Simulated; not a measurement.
# HfB2/GaN/NbN: conductance against the thickness of the layer, part 6 of 7

Wanted: T(E), the conductance and its decay constant for HfB2/GaN/NbN. The lower electrode is HfB2 AlB2(0001), the upper one NbN rock salt(111); the barrier is GaN zinc blende(111) (whole bilayers). In the first transport cell, after relaxation, the nearest pair of electrode and barrier is Hf–N at 2.09 Å, along the normal, at the lower face and Nb–Ga at 3.04 Å, at a slant, at the upper one. All share a net of side 3.217 Å, which strains the lower electrode by +2.1 %, the upper one by +2.9 % and the barrier by +0.0 %, against typed lattice constants near PBE's. The first steps treat the bulk electrodes alone.

PBE DFT, plane waves, PAW files (the session's first sound run).

So far, transmission at the Fermi level (a spin, zone mean): step 5 (T(E) of the junction) 0.00105; step 6 (conductance on a fine mesh, atomic planes in the barrier 4, gap between the …) 0.0109; step 7 (conductance, 43 atoms) 7.5e-4; step 8 (conductance, atomic planes in the barrier 8, gap between the electrodes 13.17 Å) 2.3e-4; step 9 (conductance, atomic planes in the barrier 10, gap between the electrodes 15.8 Å) 3.4e-5.

## 13. A repeat with changed settings, 43 atoms

This step: LDA DFT, plane waves, PAW files; ballistic transmission by layer matching between semi-infinite leads; changed: basis.xc_grid = 1, hamiltonian.xc = "lda", hamiltonian.hubbard = {"sites": [{"species": "Hf", "l": "d", "u_eff": 2.0}], "double_counting": "fll"}.

System of this step: HfB2/GaN/NbN. The cell holds 43 atoms: 8 Hf, 14 B, 10 N, 3 Ga and 8 Nb. Its edges and angles: a = 3.217 Å, b = 3.217 Å, c = 65.902 Å, α = 90.0°, β = 90.0°, γ = 120.0°. Regions: left electrode, 22 atoms (8 Hf and 14 B); barrier, 6 atoms (3 N and 3 Ga); right electrode, 15 atoms (8 Nb and 7 N). Vacuum lies along c.

This run repeats an earlier one, its twin (the spectrum run, 6 atomic planes between the electrodes), with four settings changed (hamiltonian.xc, hamiltonian.hubbard.sites, hamiltonian.hubbard.double_counting, basis.xc_grid; files written aside). It is meant to test how the run responds to these settings. Where the input is shown as a difference, that is against the step before, not the twin.

input.yaml

```yaml
crystal:
  lattice:
    - [3.217, 0.0, 0.0]
    - [-1.6085, 2.786003724, 0.0]
    - [0.0, 0.0, 65.9022445236]
  atoms:
    - { symbol: Hf, position: [0.0, 0.0, 0.1062179301] }
    - { symbol: B, position: [0.33333333, 0.66666667, 0.1323588974] }
    - { symbol: B, position: [0.66666667, 0.33333333, 0.1323588974] }
    - { symbol: Hf, position: [0.0, 0.0, 0.1584998647] }
    - { symbol: B, position: [0.33333333, 0.66666667, 0.1846408321] }
    - { symbol: B, position: [0.66666667, 0.33333333, 0.1846408321] }
    - { symbol: Hf, position: [0.0, 0.0, 0.2107817994] }
    - { symbol: B, position: [0.33333333, 0.66666667, 0.2369227667] }
    - { symbol: B, position: [0.66666667, 0.33333333, 0.2369227667] }
    - { symbol: Hf, position: [0.0, 0.0, 0.2630637341] }
    - { symbol: B, position: [0.33333333, 0.66666667, 0.2892047014] }
    - { symbol: B, position: [0.66666667, 0.33333333, 0.2892047014] }
    - { symbol: Hf, position: [0.0, 0.0, 0.3153456687] }
    - { symbol: B, position: [0.33333333, 0.66666667, 0.3414866361] }
    - { symbol: B, position: [0.66666667, 0.33333333, 0.3414866361] }
    - { symbol: Hf, position: [0.0, 0.0, 0.3676276034] }
    - { symbol: B, position: [0.33333333, 0.66666667, 0.3937685707] }
    - { symbol: B, position: [0.66666667, 0.33333333, 0.3937685707] }
    - { symbol: Hf, position: [0.0, 0.0, 0.4199095381] }
    - { symbol: B, position: [0.33333333, 0.66666667, 0.4460505054] }
    - { symbol: B, position: [0.66666667, 0.33333333, 0.4460505054] }
    - { symbol: Hf, position: [0.0, 0.0, 0.4725813812] }
    - { symbol: "N", position: [0.0, 0.0, 0.5043698332] }
    - { symbol: Ga, position: [0.33333333, 0.66666667, 0.5146753768] }
    - { symbol: "N", position: [0.33333333, 0.66666667, 0.5441453407] }
    - { symbol: Ga, position: [0.66666667, 0.33333333, 0.5546135841] }
    - { symbol: "N", position: [0.66666667, 0.33333333, 0.5840695086] }
    - { symbol: Ga, position: [0.0, 0.0, 0.5958520211] }
    - { symbol: Nb, position: [0.33333333, 0.66666667, 0.6324410476] }
    - { symbol: "N", position: [0.66666667, 0.33333333, 0.650007681] }
    - { symbol: Nb, position: [0.0, 0.0, 0.6687595571] }
    - { symbol: "N", position: [0.33333333, 0.66666667, 0.6875114331] }
    - { symbol: Nb, position: [0.66666667, 0.33333333, 0.7062633092] }
    - { symbol: "N", position: [0.0, 0.0, 0.7250151853] }
    - { symbol: Nb, position: [0.33333333, 0.66666667, 0.7437670614] }
    - { symbol: "N", position: [0.66666667, 0.33333333, 0.7625189374] }
    - { symbol: Nb, position: [0.0, 0.0, 0.7812708135] }
    - { symbol: "N", position: [0.33333333, 0.66666667, 0.8000226896] }
    - { symbol: Nb, position: [0.66666667, 0.33333333, 0.8187745656] }
    - { symbol: "N", position: [0.0, 0.0, 0.8375264417] }
    - { symbol: Nb, position: [0.33333333, 0.66666667, 0.8562783178] }
    - { symbol: "N", position: [0.66666667, 0.33333333, 0.8750301939] }
    - { symbol: Nb, position: [0.0, 0.0, 0.8937820699] }
kpoints:
  mp_grid: { grid: [12, 12, 1] }
scf:
  occupations: { method: fermi_dirac, width: 0.1 }
  max_iter: 150
hamiltonian:
  xc: lda
  hubbard: { sites: [{ species: Hf, l: d, u_eff: 2.0 }], double_counting: fll }
output:
  transmission:
    kmesh: [12, 12]
    e_range: [-2, 3]
    de: 0.1
    leads: [[9, 12], [35, 37]]
  dos: { projected: true, e_range: [-6, 5], de: 0.05 }
  write_potential: true
  write_density: true
  volumetric_format: npy
basis:
  xc_grid: 1
```

Started as:

```console
$ dft run input.yaml --threads 4 --pin off --max-ram 10240MiB --backend cpu --events-out ev --progress --plain --runs-dir out
```

Numbers of over 12 decimals in the logs are rounded to 6 here.

Log:

```text
Hf: projections on atomic orbitals take those of the free atom [Kr 4d10] 4f14 5s2 5p6 5d2 6s2, of charge +0.00 (hamiltonian.pseudopotentials.projection_atoms); the dataset's partial waves leave at most 4.9e-5 of an orbital's norm unspanned inside its sphere
B: projections on atomic orbitals take those of the free atom [He] 2s2 2p1, of charge +0.00 (hamiltonian.pseudopotentials.projection_atoms); the dataset's partial waves leave at most 3.0e-9 of an orbital's norm unspanned inside its sphere
N: projections on atomic orbitals take those of the free atom [He] 2s2 2p3, of charge +0.00 (hamiltonian.pseudopotentials.projection_atoms); the dataset's partial waves leave at most 9.3e-9 of an orbital's norm unspanned inside its sphere
Ga: projections on atomic orbitals take those of the free atom [Ar] 3d10 4s2 4p1, of charge +0.00 (hamiltonian.pseudopotentials.projection_atoms); the dataset's partial waves leave at most 1.1e-6 of an orbital's norm unspanned inside its sphere
Nb: projections on atomic orbitals take those of the free atom [Ar 3d10] 4s2 4p6 4d4 5s1, of charge +0.00 (hamiltonian.pseudopotentials.projection_atoms); the dataset's partial waves leave at most 4.9e-6 of an orbital's norm unspanned inside its sphere
Engine: dft, aarch64-unknown-linux-gnu
Pseudopotentials: kind: paw
Pseudopotential: Hf, paw, valence charge 26, recommended cutoff 420 eV (normal), Hf.paw
Pseudopotential: B, paw, valence charge 3, recommended cutoff 420 eV (normal), B.paw
Pseudopotential: N, paw, valence charge 5, recommended cutoff 420 eV (normal), N.paw
Pseudopotential: Ga, paw, valence charge 13, recommended cutoff 420 eV (normal), Ga.paw
Pseudopotential: Nb, paw, valence charge 13, recommended cutoff 420 eV (normal), Nb.paw
Functional definition: SPW92
  exchange = slater_x
  correlation = pw_c
Crystal: 43 atoms, lattice volume = 590.654 Å³
Basis set: ecut = 420 eV, 11741 PW (Γ)
Bands: 266, of which v1, the nominal top of the filled ones, is band 222 counted from 1 (221 counted from 0)
Symmetry: 6 space group operations
Space group: P3m1 (ITA 156), of the structure as read, at distance tolerance 8.4e-5 Å
k-points: 19 of 144 (time reversal used)
Non-local potential: Hf, projectors of the file, l = 0: 3, l = 1: 2, l = 2: 2, l = 3: 3
Non-local potential: B, projectors of the file, l = 0: 2, l = 1: 2, l = 2: 1
Non-local potential: N, projectors of the file, l = 0: 2, l = 1: 2, l = 2: 1
Non-local potential: Ga, projectors of the file, l = 0: 2, l = 1: 2, l = 2: 3, l = 3: 1
Non-local potential: Nb, projectors of the file, l = 0: 3, l = 1: 2, l = 2: 2, l = 3: 1
PAW form: soft (Blöchl's): semilocal exchange-correlation on the pseudo side does not see the compensation charge
[...]
SCF iter  15: F=—  HF=-176333.326414 eV  |F-HF|=—  |Δ(HF+E_count)|=   2.15e-7  Δρ=1.27e-5  dr2=3.29e-6  ethr=2.24e-9  ⟨swp⟩=2.2  Hψ=7904  notcnv=0  defer=144
SCF iter  16: F=—  HF=-176333.326414 eV  |F-HF|=—  |Δ(HF+E_count)|=   6.03e-8  Δρ=8.92e-6  dr2=1.33e-6  ethr=7.43e-10  ⟨swp⟩=2.7  Hψ=9118  notcnv=0  defer=144
SCF iter  17: F=—  HF=-176333.326414 eV  |F-HF|=—  |Δ(HF+E_count)|=   5.70e-8  Δρ=5.97e-6  dr2=3.01e-7  ethr=3.00e-10  ⟨swp⟩=2.7  Hψ=9081  notcnv=0  defer=144
SCF iter  18: F=—  HF=-176333.326414 eV  |F-HF|=—  |Δ(HF+E_count)|=   7.08e-8  Δρ=2.16e-6  dr2=1.01e-7  ethr=2.26e-11  ⟨swp⟩=18.8  Hψ=23123  notcnv=0
SCF iter  19: F=-176333.326414 eV  HF=-176333.326414 eV  |F-HF|=5.87e-8  |Δ(HF+E_count)|=   1.08e-9  Δρ=1.31e-6  dr2=6.09e-8  ethr=2.26e-11  ⟨swp⟩=3.2  Hψ=10710  notcnv=0
SCF 1 converged in 19 iterations: F = -176333.326414 eV  dr2 = 6.09e-8
[...]
WARN: The output density's exchange-correlation potential varies sharply where the density is thin. Do not read a vacuum level from v_tot or v_xc, or from such a field of the output density. On a cell that repeats whose density bears no net charge and no dipole along the vacuum's axis use v_es (v_loc + v_h of the components); under efield.dipole_correction with no amplitude use v_es + v_field, which holds any externa [...]
SCF converged after 19 iterations
Free energy (F): -176333.326414 eV
Harris-Foulkes:  -176333.326414 eV  (|F-HF|=5.87e-8)
Internal energy: -176332.865865 eV  (E = F + TS)
E sigma→0 (E₀):  -176333.096139 eV
Entropy (-TS):   -0.460549 eV (-10.710 meV/atom)
Fermi energy:    13.949197 eV
--- Per-component energies (eV) ---
  E_band       = -1633.371434
  E_kinetic    = 8872.593568
  E_local      = -833271.910834  (includes V_loc(G=0)·N_el)
  E_nonlocal   = -6960.057693
  E_hartree    = 413042.297637
  E_xc         = -5026.822605
  E_vxc        = -5306.697400  (∫ρ·V_xc dr)
  E_hubbard    = 16.592383  (on-site DFT+U / exact-exchange correction)
  E_vhub       = 9.475217  (the Hubbard potential's part of the band-sum identity)
  E_paw        = -85144.430539  (= ΣΔE_a)
  E_vpaw       = 8938.428709  (= ΣTr[D̂ρ^β])
  E_aug_tail   = 0.000652  (compensation charges beyond the density's cutoff)
  E_ewald      = 332109.180511
  E_core_change = 29.691056  (= ΣΔE_core)
  E_smearing   = -0.460549  (= −TS)
  E_closure    = 0.000000  (closes the sum)
  Σ components = -176333.326414   (vs F -176333.326414, Δ=0.00e0)
--- Band table (eV; the first three rows and the last of 19) ---
  k-point 0: bands = [... 218 lower, 13.3658, 13.3710, 13.4457, 13.8399, 13.9062, 13.9431, 13.9431, 14.0014, ... 40 higher]
  k-point 1: bands = [... 218 lower, 13.4105, 13.4888, 13.5323, 13.6631, 13.9317, 14.0311, 14.0471, 14.0665, ... 40 higher]
  k-point 2: bands = [... 218 lower, 13.2938, 13.3091, 13.3405, 13.4106, 13.6800, 13.7542, 13.8434, 13.8505, ... 40 higher]
  k-point 18: bands = [... 218 lower, 13.5547, 13.8703, 13.9707, 14.0796, 14.1664, 14.1664, 14.3541, 14.4035, ... 40 higher]
Occupation matrices written to <dir>
Error: transmission: the Hubbard projectors reach 11.8 Å along the current, further than the layers of crystal 0 that repeat its middle period. If it is a lead, lay that much of it and a period more on either side. If it is a film or a barrier, name the leads in `output.transmission.leads`
```

It took 7 min on 4 threads of Arm Neoverse V1, shared host; peak memory 6.5 GiB.

The run ended with an error after its SCF cycle had converged; no result of it is taken.

The program's message: “Error: transmission: the Hubbard projectors reach 11.8 Å along the current, further than the layers of crystal 0 that repeat its middle period. If it is a lead, lay that much of it and a period more o …”

[end of part 6 of 7]

[Logs are printed without paths, hosts, clocks, repeated set-up lines and the standing remarks that a program may print on its own settings, such as how far it seeks lower states.]

[Hosts, paths, dates, database ids (printed as entryN), source tags and the programs' standing remarks are cut or masked in the printed files.]
